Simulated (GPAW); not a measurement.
Entries from a set of simulations; values are calculated unless marked as measured.

```xyz
16
Lattice="9.000 0.000 0.000 0.000 9.000 0.000 0.000 0.000 37.200" Properties=species:S:1:pos:R:3 subject="The basis that the transmission of an Ir chain with two Pd atoms in line needs" method="GPAW LCAO, PAW setups; Landauer transmission from Green's functions with principal layers (ASE), zero bias (and 1 further level or step)" program="GPAW 26.7.0" settings_of_one_run="DZP basis, PBE, grid spacing 0.2 Å, smearing width 0.1 eV, energies (-3, 3, 0.075) eV, broadening 0.0001 eV, 1×1×2 SCF mesh, 10 k-points along the leads, period 11.5 Å, temperature 300 K, bias (0.1, 0.2, 0.5, 1, 1.5, 2) V" cost="6 runs, 8.8 min in all on 1 thread of AMD EPYC 9R45, shared host (the runs of this entry)" notes="The geometry was built from estimated bond lengths and not relaxed, so the numbers describe this model structure. The run had no spin polarisation, so a magnetic state, which chains and small molecules with open shells often have, wasn’t tested. Spin-orbit coupling is left out, which matters for the heavy atoms here. The currents use the zero-bias T(E) throughout, which holds only while the bias is small against the distance to the nearest feature." conductance="1.87 G₀" transmission_at_the_fermi_level_mean_of_the_spins="1.87"
Ir    4.500    4.500    1.150
Ir    4.500    4.500    3.450
Ir    4.500    4.500    5.750
Ir    4.500    4.500    8.050
Ir    4.500    4.500   10.350
Ir    4.500    4.500   12.650
Ir    4.500    4.500   14.950
Pd    4.500    4.500   17.350
Pd    4.500    4.500   19.850
Ir    4.500    4.500   22.250
Ir    4.500    4.500   24.550
Ir    4.500    4.500   26.850
Ir    4.500    4.500   29.150
Ir    4.500    4.500   31.450
Ir    4.500    4.500   33.750
Ir    4.500    4.500   36.050
```

[Logs are printed without paths, hosts, clocks, repeated set-up lines and the standing remarks that a program may print on its own settings, such as how far it seeks lower states.]

[Hosts, paths, dates, database ids (printed as entryN), source tags and the programs' standing remarks are cut or masked in the printed files.]
